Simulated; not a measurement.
# Transmission past a defect: Cr wire of staggered 3-rings, divacancy of Cr and Cr, part 3 of 4

Aim: how much does this defect scatter, and at which energies?

DFT PBE, plane waves, PAW; relaxation of a wire's period (the session's first sound run).

So far. Step 2 (Relaxing the period): The cell's length comes to 3.723 Å with no moment. Step 3 (The perfect wire): At the computed energy nearest the Fermi level there are 6 channels a spin.

**4. Relaxing the junction**

This step: DFT PBE, plane waves, PAW; relaxation of a junction in a wire, ends held.

System of this step: Cr wire of staggered 3-rings, divacancy of Cr and Cr. The cell holds 40 atoms: 40 Cr. Its edges and angles: a = 9.593 Å, b = 9.219 Å, c = 26.063 Å, α = 90.0°, β = 90.0°, γ = 90.0°. Regions: held atoms, 24 atoms (24 Cr); free atoms, 16 atoms (16 Cr). Vacuum lies along a and b. The structure's axis is c.

16 atoms at the defect are free to relax, while 24 stay where the perfect wire has them, so that the ends still repeat as a lead. The cutoff is set under the files' recommended one to save time.

The input, input.yaml:

```yaml
crystal:
  lattice:
    - [9.593, 0.0, 0.0]
    - [0.0, 9.219, 0.0]
    - [0.0, 0.0, 26.0626822119]
  atoms:
    - { symbol: Cr, position: [0.428961979, 0.627903348, 0.0] }
    - { symbol: Cr, position: [0.428961979, 0.372075928, 0.0] }
    - { symbol: Cr, position: [0.642356304, 0.499989638, 0.0] }
    - { symbol: Cr, position: [0.357643696, 0.499989638, 0.071428571] }
    - { symbol: Cr, position: [0.571038021, 0.627903348, 0.071428571] }
    - { symbol: Cr, position: [0.571038021, 0.372075928, 0.071428571] }
    - { symbol: Cr, position: [0.428961979, 0.627903348, 0.142857143] }
    - { symbol: Cr, position: [0.428961979, 0.372075928, 0.142857143] }
    - { symbol: Cr, position: [0.642356304, 0.499989638, 0.142857143] }
    - { symbol: Cr, position: [0.357643696, 0.499989638, 0.214285714] }
    - { symbol: Cr, position: [0.571038021, 0.627903348, 0.214285714] }
    - { symbol: Cr, position: [0.571038021, 0.372075928, 0.214285714] }
    - { symbol: Cr, position: [0.428961979, 0.627903348, 0.285714286] }
    - { symbol: Cr, position: [0.428961979, 0.372075928, 0.285714286] }
    - { symbol: Cr, position: [0.642356304, 0.499989638, 0.285714286] }
    - { symbol: Cr, position: [0.357643696, 0.499989638, 0.357142857] }
    - { symbol: Cr, position: [0.571038021, 0.627903348, 0.357142857] }
    - { symbol: Cr, position: [0.571038021, 0.372075928, 0.357142857] }
    - { symbol: Cr, position: [0.428961979, 0.627903348, 0.428571429] }
    - { symbol: Cr, position: [0.642356304, 0.499989638, 0.428571429] }
    - { symbol: Cr, position: [0.571038021, 0.627903348, 0.5] }
    - { symbol: Cr, position: [0.571038021, 0.372075928, 0.5] }
    - { symbol: Cr, position: [0.428961979, 0.627903348, 0.571428571] }
    - { symbol: Cr, position: [0.428961979, 0.372075928, 0.571428571] }
    - { symbol: Cr, position: [0.642356304, 0.499989638, 0.571428571] }
    - { symbol: Cr, position: [0.357643696, 0.499989638, 0.642857143] }
    - { symbol: Cr, position: [0.571038021, 0.627903348, 0.642857143] }
    - { symbol: Cr, position: [0.571038021, 0.372075928, 0.642857143] }
    - { symbol: Cr, position: [0.428961979, 0.627903348, 0.714285714] }
    - { symbol: Cr, position: [0.428961979, 0.372075928, 0.714285714] }
    - { symbol: Cr, position: [0.642356304, 0.499989638, 0.714285714] }
    - { symbol: Cr, position: [0.357643696, 0.499989638, 0.785714286] }
    - { symbol: Cr, position: [0.571038021, 0.627903348, 0.785714286] }
    - { symbol: Cr, position: [0.571038021, 0.372075928, 0.785714286] }
    - { symbol: Cr, position: [0.428961979, 0.627903348, 0.857142857] }
    - { symbol: Cr, position: [0.428961979, 0.372075928, 0.857142857] }
    - { symbol: Cr, position: [0.642356304, 0.499989638, 0.857142857] }
    - { symbol: Cr, position: [0.357643696, 0.499989638, 0.928571429] }
    - { symbol: Cr, position: [0.571038021, 0.627903348, 0.928571429] }
    - { symbol: Cr, position: [0.571038021, 0.372075928, 0.928571429] }
kpoints:
  mp_grid: { grid: [1, 1, 1] }
scf:
  occupations: { method: fermi_dirac, width: 0.1 }
hamiltonian:
  xc: pbe
relax:
  constraints:
    - { sites: [0, 1, 2, 3, 4, 5, 6, 7, 8, 9, 10, 11, 28, 29, 30, 31, 32, 33, 34, 35, 36, 37, 38, 39] }
  f_tol: 0.07
  max_steps: 30
basis:
  ecutwfc: "340 eV"
```

Command:

```sh
> dft run input.yaml --threads 8 --pin off --max-ram 16384MiB --backend cpu --events-out ev --progress --plain --runs-dir out
```

Numbers of over 12 decimals in the logs are rounded to 6 here.

Output:

```text
[...]
Crystal: 40 atoms, lattice volume = 2304.928 Å³
Basis set: ecut = 340 eV, 32697 PW (Γ), exchange–correlation on 120×120×320 points (8 copies of the dense FFT grid, shifted against one another)
Bands: 336, of which v1, the nominal top of the filled ones, is band 280 counted from 1 (279 counted from 0)
Symmetry: 1 space group operations
[...]
k-points: 1
[...]
SCF iter   1: F=—  HF=-135027.921978 eV  |F-HF|=—  |Δ(HF+E_count)|=         —  Δρ=1.11e-2  dr2=4.30e0  ethr=1.77e-3  ⟨swp⟩=9.0  Hψ=1416  notcnv=0
[...]
SCF iter   8: F=-135027.490875 eV  HF=-135027.490911 eV  |F-HF|=3.59e-5  |Δ(HF+E_count)|=   1.93e-6  Δρ=3.65e-5  dr2=5.00e-5  ethr=1.79e-8  ⟨swp⟩=3.0  Hψ=994  notcnv=0
SCF 1 converged in 8 iterations: F = -135027.490875 eV  dr2 = 5.00e-5
[...]
relax step   1: F+E_penalty+E_count = -135027.49087513 eV  Δ(F+E_penalty+E_count) = +0.000e0 eV  max|allowed force component| = 9.945e-1 eV/Å  Δτ_max = 0.0000 Å  (8 SCF iters, dr2 threshold 1.00e-4 eV, accepted)
[...]
SCF iter   1: F=—  HF=-135028.023614 eV  |F-HF|=—  |Δ(HF+E_count)|=         —  Δρ=9.52e-3  dr2=4.92e0  ethr=7.80e-4  ⟨swp⟩=1.0  Hψ=1006  notcnv=0
eigensolver tolerance schedule calibrated: the retry pair's looser diagonalisation under-reported the residual by θ = 0.11 (0.19/decade); ethr = c·dr2/N_el runs at the constant in force after the calibration composes with the one it found (an armed cap, an earlier calibration), c = 2.9e-2
[...]
SCF iter   2: F=—  HF=-135027.896216 eV  |F-HF|=—  |Δ(HF+E_count)|=   1.27e-1  Δρ=5.33e-3  dr2=7.91e-1  ethr=2.52e-4  ⟨swp⟩=3.0  Hψ=627  notcnv=0
[...]
SCF iter   8: F=-135027.872673 eV  HF=-135027.872678 eV  |F-HF|=4.23e-6  |Δ(HF+E_count)|=   9.39e-6  Δρ=1.52e-5  dr2=9.70e-6  ethr=3.17e-9  ⟨swp⟩=4.0  Hψ=773  notcnv=0
SCF 2 converged in 8 iterations: F = -135027.872673 eV  dr2 = 9.70e-6
[...]
relax step   2: F+E_penalty+E_count = -135027.87267330 eV  Δ(F+E_penalty+E_count) = -3.818e-1 eV  max|allowed force component| = 8.598e-1 eV/Å  Δτ_max = 0.1057 Å  (8 SCF iters, dr2 threshold 6.18e-5 eV, accepted)
[...]
SCF iter   8: F=-135028.583227 eV  HF=-135028.583241 eV  |F-HF|=1.39e-5  |Δ(HF+E_count)|=   2.65e-5  Δρ=2.78e-5  dr2=2.64e-5  ethr=8.25e-9  ⟨swp⟩=3.0  Hψ=1029  notcnv=0
SCF 3 converged in 8 iterations: F = -135028.583227 eV  dr2 = 2.64e-5
[...]
relax step   3: F+E_penalty+E_count = -135028.58322681 eV  Δ(F+E_penalty+E_count) = -7.106e-1 eV  max|allowed force component| = 9.210e-1 eV/Å  Δτ_max = 0.1950 Å  (8 SCF iters, dr2 threshold 4.62e-5 eV, accepted)
[... from here on, the SCF cycles and remarks between the steps are left out ...]
relax step   4: F+E_penalty+E_count = -135029.17559704 eV  Δ(F+E_penalty+E_count) = -5.924e-1 eV  max|allowed force component| = 7.198e-1 eV/Å  Δτ_max = 0.1950 Å  (8 SCF iters, dr2 threshold 1.00e-4 eV, accepted)
relax step   5: F+E_penalty+E_count = -135029.47016112 eV  Δ(F+E_penalty+E_count) = -2.946e-1 eV  max|allowed force component| = 6.549e-1 eV/Å  Δτ_max = 0.1684 Å  (8 SCF iters, dr2 threshold 1.00e-4 eV, accepted)
relax step   6: F+E_penalty+E_count = -135029.62654594 eV  Δ(F+E_penalty+E_count) = -1.564e-1 eV  max|allowed force component| = 4.132e-1 eV/Å  Δτ_max = 0.1899 Å  (8 SCF iters, dr2 threshold 1.00e-4 eV, accepted)
relax step   7: F+E_penalty+E_count = -135029.72006444 eV  Δ(F+E_penalty+E_count) = -9.352e-2 eV  max|allowed force component| = 2.421e-1 eV/Å  Δτ_max = 0.0935 Å  (8 SCF iters, dr2 threshold 6.80e-5 eV, accepted)
relax step   8: F+E_penalty+E_count = -135029.85882904 eV  Δ(F+E_penalty+E_count) = -1.388e-1 eV  max|allowed force component| = 5.304e-1 eV/Å  Δτ_max = 0.1948 Å  (9 SCF iters, dr2 threshold 2.01e-5 eV, accepted)
relax step   9: F+E_penalty+E_count = -135029.96697792 eV  Δ(F+E_penalty+E_count) = -1.081e-1 eV  max|allowed force component| = 3.581e-1 eV/Å  Δτ_max = 0.0871 Å  (7 SCF iters, dr2 threshold 9.65e-5 eV, accepted)
relax step  10: F+E_penalty+E_count = -135030.18395752 eV  Δ(F+E_penalty+E_count) = -2.170e-1 eV  max|allowed force component| = 2.684e-1 eV/Å  Δτ_max = 0.1950 Å  (9 SCF iters, dr2 threshold 5.84e-5 eV, accepted)
relax step  11: F+E_penalty+E_count = -135030.22005698 eV  Δ(F+E_penalty+E_count) = -3.610e-2 eV  max|allowed force component| = 5.545e-1 eV/Å  Δτ_max = 0.1972 Å  (10 SCF iters, dr2 threshold 3.28e-5 eV, accepted)
relax step  12: F+E_penalty+E_count = -135030.26345298 eV  Δ(F+E_penalty+E_count) = -4.340e-2 eV  max|allowed force component| = 4.705e-1 eV/Å  Δτ_max = 0.0810 Å  (8 SCF iters, dr2 threshold 1.00e-4 eV, accepted)
relax step  13: F+E_penalty+E_count = -135030.43147448 eV  Δ(F+E_penalty+E_count) = -1.680e-1 eV  max|allowed force component| = 2.985e-1 eV/Å  Δτ_max = 0.2000 Å  (8 SCF iters, dr2 threshold 1.00e-4 eV, accepted)
relax step  14: F+E_penalty+E_count = -135030.50141772 eV  Δ(F+E_penalty+E_count) = -6.994e-2 eV  max|allowed force component| = 3.007e-1 eV/Å  Δτ_max = 0.1915 Å  (9 SCF iters, dr2 threshold 3.59e-5 eV, accepted)
relax step  15: F+E_penalty+E_count = -135030.53264984 eV  Δ(F+E_penalty+E_count) = -3.123e-2 eV  max|allowed force component| = 2.526e-1 eV/Å  Δτ_max = 0.0582 Å  (8 SCF iters, dr2 threshold 3.64e-5 eV, accepted)
relax step  16: F+E_penalty+E_count = -135030.55854551 eV  Δ(F+E_penalty+E_count) = -2.590e-2 eV  max|allowed force component| = 1.453e-1 eV/Å  Δτ_max = 0.0672 Å  (8 SCF iters, dr2 threshold 4.50e-5 eV, accepted)
relax step  17: F+E_penalty+E_count = -135030.57042604 eV  Δ(F+E_penalty+E_count) = -1.188e-2 eV  max|allowed force component| = 9.075e-2 eV/Å  Δτ_max = 0.0687 Å  (9 SCF iters, dr2 threshold 6.99e-6 eV, accepted)
relax step  18: F+E_penalty+E_count = -135030.57464392 eV  Δ(F+E_penalty+E_count) = -4.218e-3 eV  max|allowed force component| = 8.016e-2 eV/Å  Δτ_max = 0.0478 Å  (11 SCF iters, accepted)
SCF iter   1: F=—  HF=-135030.589811 eV  |F-HF|=—  |Δ(HF+E_count)|=         —  Δρ=2.66e-3  dr2=3.20e-1  ethr=4.92e-4  ⟨swp⟩=3.0  Hψ=602  notcnv=0
[...]
SCF iter  10: F=-135030.577045 eV  HF=-135030.577045 eV  |F-HF|=2.91e-9  |Δ(HF+E_count)|=   3.49e-8  Δρ=7.14e-7  dr2=1.76e-8  ethr=1.79e-11  ⟨swp⟩=5.0  Hψ=1042  notcnv=0
SCF 19 converged in 10 iterations: F = -135030.577045 eV  dr2 = 1.76e-8
relax step  19: F+E_penalty+E_count = -135030.57704506 eV  Δ(F+E_penalty+E_count) = -2.401e-3 eV  max|allowed force component| = 4.074e-2 eV/Å  Δτ_max = 0.0241 Å  (10 SCF iters, accepted)
SCF converged after 10 iterations
Free energy (F): -135030.577045 eV
[...]
Internal energy: -135029.073038 eV  (E = F + TS)
E sigma→0 (E₀):  -135029.825041 eV
Entropy (-TS):   -1.504008 eV (-37.600 meV/atom)
Fermi energy:    0.932526 eV
[...]
--- Forces (eV/Å), atoms counted from 1 ---
  atom   1  Cr     0.00865905     0.01261486     0.08402672
  atom   2  Cr    -0.02534703    -0.01321199     0.09314131
  atom   3  Cr    -0.05223821     0.01456530    -0.09301314
  atom   4  Cr     0.08330743    -0.02159896    -0.15843817
  atom   5  Cr     0.00669913     0.07128393     0.09812574
  atom   6  Cr    -0.02218672    -0.02862295     0.07878012
  atom   7  Cr     0.15773346     0.08214568     0.20993088
  atom   8  Cr     0.13129565    -0.08933762     0.18038422
  atom   9  Cr    -0.13493774     0.07335633     0.05658165
  atom  10  Cr    -0.25249545     0.05606519     0.15077446
  atom  11  Cr    -0.07935538    -0.66584458     0.29151752
  atom  12  Cr     0.10976541     0.52287667     0.28882040
  atom  13  Cr     0.00979475     0.00339141    -0.02614796
  atom  14  Cr     0.02158333     0.01279770     0.02053891
  atom  15  Cr    -0.00672843    -0.02285957    -0.00165867
  atom  16  Cr     0.02319276     0.01003951     0.02201683
  atom  17  Cr    -0.00594479     0.03122532    -0.00600036
  atom  18  Cr     0.00546497    -0.04074014    -0.01063376
  atom  19  Cr    -0.01019735     0.02740166     0.00909846
  atom  20  Cr    -0.01063800     0.00169092    -0.00881808
  atom  21  Cr    -0.01914376     0.00827478    -0.03025509
  atom  22  Cr     0.01891021    -0.01575099     0.01975698
  atom  23  Cr    -0.00926389    -0.00555313     0.01994136
  atom  24  Cr     0.01646407     0.01360135    -0.00643886
  atom  25  Cr    -0.00388881    -0.02873684    -0.01427701
  atom  26  Cr     0.00132827    -0.00134171    -0.00916377
  atom  27  Cr    -0.01351145     0.01070648    -0.00336038
  atom  28  Cr     0.00071974    -0.01746527     0.00816915
  atom  29  Cr     0.44756501    -0.28563766    -0.26927109
  atom  30  Cr    -0.07382143    -0.05105143    -0.52498730
  atom  31  Cr    -0.39366993     0.16594666    -0.16638551
  atom  32  Cr     0.02809497     0.13461571    -0.07142807
  atom  33  Cr    -0.04426703    -0.04589251     0.09537380
  atom  34  Cr     0.07987060     0.12333297    -0.17802266
  atom  35  Cr    -0.07445081     0.01213424    -0.12976538
  atom  36  Cr     0.03552317     0.05361205     0.17706907
  atom  37  Cr     0.07399379    -0.02207940    -0.13070243
  atom  38  Cr    -0.00548684    -0.00306776    -0.11550515
  atom  39  Cr    -0.02183834    -0.07317642     0.08778560
  atom  40  Cr    -0.00036772    -0.00976216    -0.03758000
  max |Σ_I F_I| component: 1.87e-4 eV/Å
--- Relaxed structure (19 steps of the walk, 19 accepted, 0 SCFs on fresh bases) ---
  F+E_penalty+E_count = -135030.57704506 eV   max|allowed force component| = 4.074e-2 eV/Å
  atoms:
    - { symbol: Cr, position: [0.428961979, 0.627903348, 0.0] }
    - { symbol: Cr, position: [0.428961979, 0.372075928, 0.0] }
    - { symbol: Cr, position: [0.642356304, 0.499989638, 0.0] }
    - { symbol: Cr, position: [0.357643696, 0.499989638, 0.071428571] }
    - { symbol: Cr, position: [0.571038021, 0.627903348, 0.071428571] }
    - { symbol: Cr, position: [0.571038021, 0.372075928, 0.071428571] }
    - { symbol: Cr, position: [0.428961979, 0.627903348, 0.142857143] }
    - { symbol: Cr, position: [0.428961979, 0.372075928, 0.142857143] }
    - { symbol: Cr, position: [0.642356304, 0.499989638, 0.142857143] }
    - { symbol: Cr, position: [0.357643696, 0.499989638, 0.214285714] }
    - { symbol: Cr, position: [0.571038021, 0.627903348, 0.214285714] }
    - { symbol: Cr, position: [0.571038021, 0.372075928, 0.214285714] }
    - { symbol: Cr, position: [0.421957, 0.633256, 0.285025] }
    - { symbol: Cr, position: [0.427800, 0.362416, 0.282609] }
    - { symbol: Cr, position: [0.593603, 0.500151, 0.304246] }
    - { symbol: Cr, position: [0.345573, 0.501202, 0.357799] }
    - { symbol: Cr, position: [0.493755, 0.632891, 0.384953] }
    - { symbol: Cr, position: [0.527470, 0.363323, 0.381418] }
    - { symbol: Cr, position: [0.415623, 0.504386, 0.462594] }
    - { symbol: Cr, position: [0.664413, 0.495854, 0.415082] }
    - { symbol: Cr, position: [0.573382, 0.639001, 0.495136] }
    - { symbol: Cr, position: [0.572483, 0.365543, 0.482091] }
    - { symbol: Cr, position: [0.417148, 0.619293, 0.552819] }
    - { symbol: Cr, position: [0.438932, 0.394042, 0.563780] }
    - { symbol: Cr, position: [0.644780, 0.479971, 0.556545] }
    - { symbol: Cr, position: [0.352994, 0.505263, 0.643318] }
    - { symbol: Cr, position: [0.555304, 0.601075, 0.631675] }
    - { symbol: Cr, position: [0.574533, 0.368777, 0.643852] }
    - { symbol: Cr, position: [0.428961979, 0.627903348, 0.714285714] }
    - { symbol: Cr, position: [0.428961979, 0.372075928, 0.714285714] }
    - { symbol: Cr, position: [0.642356304, 0.499989638, 0.714285714] }
    - { symbol: Cr, position: [0.357643696, 0.499989638, 0.785714] }
    - { symbol: Cr, position: [0.571038021, 0.627903348, 0.785714] }
    - { symbol: Cr, position: [0.571038021, 0.372075928, 0.785714] }
    - { symbol: Cr, position: [0.428961979, 0.627903348, 0.857142857] }
    - { symbol: Cr, position: [0.428961979, 0.372075928, 0.857142857] }
    - { symbol: Cr, position: [0.642356304, 0.499989638, 0.857142857] }
    - { symbol: Cr, position: [0.357643696, 0.499989638, 0.928571429] }
    - { symbol: Cr, position: [0.571038021, 0.627903348, 0.928571429] }
    - { symbol: Cr, position: [0.571038021, 0.372075928, 0.928571429] }
```

It took 1.9 min on 8 threads of Arm Neoverse V2, shared host; peak memory 1.9 GiB.

This run has no spin polarisation, although Cr can carry a moment.

Step by step:

| step | energy less that of the first step (eV) | largest force component (eV/Å) |
| --- | --- | --- |
| 1 | 0.0000 | 0.9945 |
| 2 | -0.3818 | 0.8598 |
| 3 | -1.0924 | 0.9210 |
| 4 | -1.6847 | 0.7198 |
| 5 | -1.9793 | 0.6549 |
| 6 | -2.1357 | 0.4132 |
| 7 | -2.2292 | 0.2421 |
| 8 | -2.3680 | 0.5304 |
| 9 | -2.4761 | 0.3581 |
| 10 | -2.6931 | 0.2684 |
| 11 | -2.7292 | 0.5545 |
| 12 | -2.7726 | 0.4705 |
| 13 | -2.9406 | 0.2985 |
| 14 | -3.0105 | 0.3007 |
| 15 | -3.0418 | 0.2526 |
| 16 | -3.0677 | 0.1453 |
| 17 | -3.0796 | 0.0908 |
| 18 | -3.0838 | 0.0802 |
| 19 | -3.0862 | 0.0407 |

The atoms that moved most (Å):

| atom | dx | dy | dz | length |
| --- | --- | --- | --- | --- |
| Cr19 | -0.128 | -1.139 | 0.887 | 1.449 |
| Cr17 | -0.741 | 0.046 | 0.725 | 1.038 |
| Cr18 | -0.418 | -0.081 | 0.633 | 0.763 |
| Cr15 | -0.468 | 0.001 | 0.483 | 0.672 |
| Cr23 | -0.113 | -0.079 | -0.485 | 0.504 |
| Cr22 | 0.014 | -0.060 | -0.467 | 0.471 |
| Cr25 | 0.023 | -0.185 | -0.388 | 0.430 |
| Cr20 | 0.212 | -0.038 | -0.352 | 0.412 |

Numbers from this step:

* energy at zero smearing: -135029.8250 eV

The largest force component on a free atom ends at 0.041 eV/Å, under the limit of 0.07.  6 atoms of the wire itself, hydrogen apart, moved by over 0.45 Å, up to 1.45 Å.

[end of part 3 of 4]

[Logs are printed without paths, hosts, clocks, repeated set-up lines and the standing remarks that a program may print on its own settings, such as how far it seeks lower states.]

[Hosts, paths, dates, database ids (printed as entryN), source tags and the programs' standing remarks are cut or masked in the printed files.]
